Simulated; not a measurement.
# Local environments in fluorite-type ZrO2, displaced supercell (96 atoms)

The cell holds 96 atoms: 32 Zr and 64 O. Cell: a = 10.140 Å, b = 10.140 Å, c = 10.140 Å, α = 90.0°, β = 90.0°, γ = 90.0°. It derives from ZrO2 (fluorite-type), repeated 2×2×2. Fluorite-type ZrO2 (a = 5.07 Å), 2 x 2 x 2 conventional cells; every coordinate displaced by a Gaussian of 0.09 Å.

Method: Kohn-Sham DFT, PBE, PAW (set soft_2), plane waves (cutoff 420 eV, Γ point, fermi-dirac smearing of 0.025 eV), at the geometry as built.

The whole cell was solved; only parts of it are printed.

A closer look about Zr70, which bears the longest force: 46 atoms, nearest first, numbered in the order of the input, with positions taken from that point.

```
atom      x      y      z  distance (Å)  bonds  Löwdin charge (e)     Fx     Fy  Fz (eV/Å)
Zr70   0.00   0.00   0.00          0.00      8               1.37  -5.67  -3.87      -3.20
 O71   0.96   1.12   1.19          1.89      4              -0.61   1.27   1.55       3.61
 O51   0.84   1.22  -1.19          1.90      4              -0.63   2.61  -0.71      -1.18
 O56   0.87  -1.42  -1.31          2.12      4              -0.68   0.59   1.49       0.28
 O66   0.87  -1.49   1.31          2.17      4              -0.67  -0.17   1.76       0.03
 O69  -1.51   1.19   1.26          2.29      4              -0.65  -0.95  -0.49       0.04
 O53  -1.60   1.10  -1.37          2.38      4              -0.69  -0.16   1.32       2.92
 O60  -1.65  -1.30  -1.17          2.40      4              -0.68   0.74  -1.72      -1.42
 O62  -1.69  -1.33   1.28          2.50      4              -0.66   0.68  -0.31       1.57
Zr16   2.09  -0.17   2.44          3.22      8               1.42   3.09   0.44       0.28
Zr37   2.18   2.48   0.04          3.30      8               1.39   2.03  -1.13      -1.96
Zr13   2.29  -2.54   0.08          3.42      8               1.44  -2.21  -1.61      -0.51
Zr91  -0.34   2.30   2.56          3.46      8               1.47   0.10   1.96       0.82
Zr79  -0.32   2.51  -2.45          3.53      8               1.44  -2.00  -1.95      -2.39
 Zr4   2.46  -0.15  -2.57          3.56      8               1.44  -3.47   1.27      -0.64
Zr85  -2.81   2.32   0.04          3.64      8               1.46   1.01   1.42      -2.72
Zr55  -0.38  -2.56  -2.61          3.67      8               1.49   1.79  -1.40       1.83
Zr64  -2.90  -0.09   2.33          3.72      8               1.47  -0.92  -1.00       1.25
Zr61  -2.77  -2.53  -0.04          3.75      8               1.45   0.62  -1.83       0.01
Zr67  -0.43  -2.62   2.69          3.79      8               1.45   0.99  -1.37      -3.26
 O80   0.98   3.49  -1.32          3.86      4              -0.66   0.22   3.03       0.05
 O12   3.35  -1.42  -1.30          3.86      4              -0.65   2.20   1.69       0.55
 O14   3.39  -1.33   1.35          3.88      4              -0.67   0.49   0.57      -1.41
 O21   3.53   1.19   1.20          3.91      4              -0.71  -0.75  -0.54      -0.12
Zr52  -3.02  -0.15  -2.57          3.97      8               1.39   4.06   2.68       0.13
 O90   1.17   3.68   1.07          4.00      4              -0.65  -3.64   1.32       3.07
  O5   3.59   1.18  -1.37          4.02      4              -0.66  -0.93  -0.42      -0.47
 O59   0.99   1.10  -3.82          4.09      4              -0.70   0.09   1.34       0.82
 O75   0.86  -3.78  -1.41          4.13      4              -0.70  -0.88  -2.23       0.40
 O54   0.97  -1.25  -3.82          4.13      4              -0.66  -1.27  -1.67       0.06
 O68   1.19  -1.27   3.79          4.17      4              -0.61  -5.48  -0.34       0.75
 O57  -1.64   1.21  -3.66          4.19      4              -0.73   0.86  -1.20      -3.19
 O63   0.87   1.28   3.89          4.19      4              -0.67   0.20  -1.05      -2.07
 O86  -1.65   3.72   1.15          4.23      4              -0.72  -0.11  -1.20       1.51
 O95   0.98  -3.94   1.24          4.24      4              -0.70   0.48  -0.52      -0.31
 O65  -1.59   1.18   3.77          4.26      4              -0.69  -0.99   0.07      -0.52
 O84  -1.63   3.71  -1.33          4.27      4              -0.64   1.04  -1.07       1.21
 O72  -1.45  -1.36   3.93          4.40      4              -0.67  -0.90   0.48      -1.41
 O93  -1.50  -4.00   1.09          4.41      4              -0.70  -0.39   2.01       1.68
 O50  -1.62  -1.32  -3.90          4.42      4              -0.60   1.48   0.63       2.42
 O18  -4.11  -1.39   1.09          4.47      4              -0.69  -1.00   0.82       0.78
  O8  -4.10  -1.21  -1.33          4.48      4              -0.65  -2.40  -2.89       1.53
  O3  -4.12   1.14  -1.35          4.48      4              -0.63  -0.13   1.19       1.87
 O23  -4.22   1.32   1.24          4.59      4              -0.64   2.37  -1.37      -0.11
 O77  -1.80  -4.08  -1.29          4.64      4              -0.68   1.22   2.18      -0.41
Zr22   4.78   0.05  -0.16          4.79      8               1.44  -0.50  -0.97       1.53
```

The column of bonds counts only the pairs O-Zr within 2.88 Å; other neighbours, such as metal atoms beside each other in a compound, aren't counted, and periodic images can show an atom twice.

A closer look about Zr88, picked at random: 48 atoms, nearest first, numbered in the order of the input, with positions taken from that point.

```
atom      x      y      z  distance (Å)  bonds  Löwdin charge (e)     Fx     Fy  Fz (eV/Å)
Zr88   0.00   0.00   0.00          0.00      8               1.47   0.66   2.02      -2.01
 O44  -1.20  -1.19   1.15          2.04      4              -0.65   0.64  -0.46      -1.21
 O47  -1.07   1.26  -1.22          2.05      4              -0.68  -0.05   0.97      -1.29
 O96   1.40  -1.08   1.14          2.10      4              -0.66  -1.43  -1.59      -0.98
 O89   1.40   1.43   1.11          2.28      4              -0.66  -1.92  -0.42      -0.50
 O42  -1.31  -1.08  -1.58          2.32      4              -0.64   3.25  -2.18       2.55
 O39  -1.33   1.48   1.22          2.33      4              -0.67   1.67  -2.23       0.56
 O86   1.38  -1.17  -1.53          2.37      4              -0.72  -0.11  -1.20       1.51
 O93   1.53   1.26  -1.59          2.54      4              -0.70  -0.39   2.01       1.68
Zr73   0.10  -2.45   2.25          3.33      8               1.48   1.59  -1.11       3.11
Zr19  -2.34   2.52  -0.19          3.44      8               1.43  -0.17   1.61       0.71
Zr43  -2.42  -2.46  -0.15          3.45      8               1.46  -1.95   0.34      -0.21
Zr82   2.70   0.06   2.23          3.50      8               1.43   0.01   1.11       3.36
Zr34  -2.46   0.18   2.51          3.52      8               1.45   0.56   0.21      -1.48
Zr46  -2.40   0.02  -2.66          3.58      8               1.45  -0.95   1.44      -1.77
Zr67   2.59   2.63   0.01          3.69      8               1.45   0.99  -1.37      -3.26
Zr85   0.22  -2.57  -2.65          3.69      8               1.46   1.01   1.42      -2.72
Zr91   2.69  -2.58  -0.12          3.73      8               1.47   0.10   1.96       0.82
Zr49   0.35   2.75   2.52          3.74      8               1.42  -3.75  -2.77      -1.66
Zr61   0.26   2.72  -2.73          3.87      8               1.45   0.62  -1.83       0.01
 O30  -0.95  -1.16   3.57          3.87      4              -0.67  -2.80  -0.08      -0.88
Zr94   2.69   0.03  -2.79          3.88      8               1.48  -0.17   2.00       0.53
 O48  -3.67  -1.14   1.20          4.03      4              -0.74  -0.42   0.42      -1.29
 O81   1.33   1.29   3.58          4.03      4              -0.69   0.34   1.30       0.46
 O23  -1.20  -3.57  -1.44          4.03      4              -0.64   2.37  -1.37      -0.11
 O65   1.44  -3.70   1.08          4.11      4              -0.69  -0.99   0.07      -0.52
 O35  -1.29   1.41   3.64          4.12      4              -0.67   1.66  -0.06       0.48
 O38  -3.64  -1.28  -1.54          4.15      4              -0.66   0.62   1.81       2.45
 O41  -3.77   1.43   1.03          4.16      4              -0.67   0.05  -1.00       1.30
 O87   3.83   1.29   1.00          4.16      4              -0.65   0.58   1.28       0.26
 O92   3.81  -1.16   1.29          4.19      4              -0.66   1.90  -1.72      -3.39
 O45  -3.65   1.49  -1.42          4.19      4              -0.64   0.81  -2.36      -0.33
 O15  -1.23  -3.86   1.08          4.20      4              -0.68   2.17   2.15       0.19
 O74   1.43  -1.30   3.74          4.21      4              -0.69   0.10   1.24      -1.63
 O69   1.52  -3.70  -1.43          4.24      4              -0.65  -0.95  -0.49       0.04
 O20  -1.37   3.92   0.99          4.27      4              -0.70   2.37   0.43       0.33
 O18  -1.08   3.86  -1.59          4.32      4              -0.69  -1.00   0.82       0.78
 O77   1.22   1.17  -3.97          4.32      4              -0.68   1.22   2.18      -0.41
 O72   1.58   3.89   1.24          4.38      4              -0.67  -0.90   0.48      -1.41
 O62   1.33   3.93  -1.41          4.38      4              -0.66   0.68  -0.31       1.57
 O27  -1.23   1.37  -3.99          4.39      4              -0.68   0.08  -0.19       1.33
 O32  -1.05  -1.25  -4.08          4.40      4              -0.67  -1.18   0.17       0.95
 O84   1.40  -1.17  -4.02          4.41      4              -0.64   1.04  -1.07       1.21
 O95   4.00   1.32  -1.45          4.46      4              -0.70   0.48  -0.52      -0.31
 O90   4.19  -1.21  -1.61          4.65      4              -0.65  -3.64   1.32       3.07
Zr40  -4.87   0.20  -0.21          4.88      8               1.47  -0.95  -0.27      -0.20
Zr76   0.14  -0.03   4.92          4.93      8               1.44   1.00   0.70      -0.56
Zr64   0.12  -4.97  -0.36          4.99      8               1.47  -0.92  -1.00       1.25
```

The column of bonds counts only the pairs O-Zr within 2.88 Å; other neighbours, such as metal atoms beside each other in a compound, aren't counted, and periodic images can show an atom twice.

Length of the force by element:

```
element  coordination  atoms  mean length of the force (eV/Å)  spread  least  most
      O           all     64                             2.43    1.15  0.773  6.19
     Zr           all     32                             2.77    1.34  0.646  7.57
```

Löwdin charges by element (they lack the spilled electrons, 0.035 e an atom on average):

```
element  coordination  atoms  mean charge (e)  spread   least    most
      O           all     64           -0.669  0.0286  -0.742  -0.604
     Zr           all     32             1.44  0.0266    1.37    1.49
```

Only the Γ point is sampled, in a cell whose shortest periodic width is 10 Å. The Löwdin charges lack the electrons that the projection spills, 0.035 e an atom on average.

Cost of the run (SCF and DOS, PBE, ZrO2, 96 atoms, k-mesh 1×1×1, cutoff 420 eV): 27 s of wall time on 4 threads of Arm Neoverse V2, shared host.

[Logs are printed without paths, hosts, clocks, repeated set-up lines and the standing remarks that a program may print on its own settings, such as how far it seeks lower states.]

[Hosts, paths, dates, database ids (printed as entryN), source tags and the programs' standing remarks are cut or masked in the printed files.]
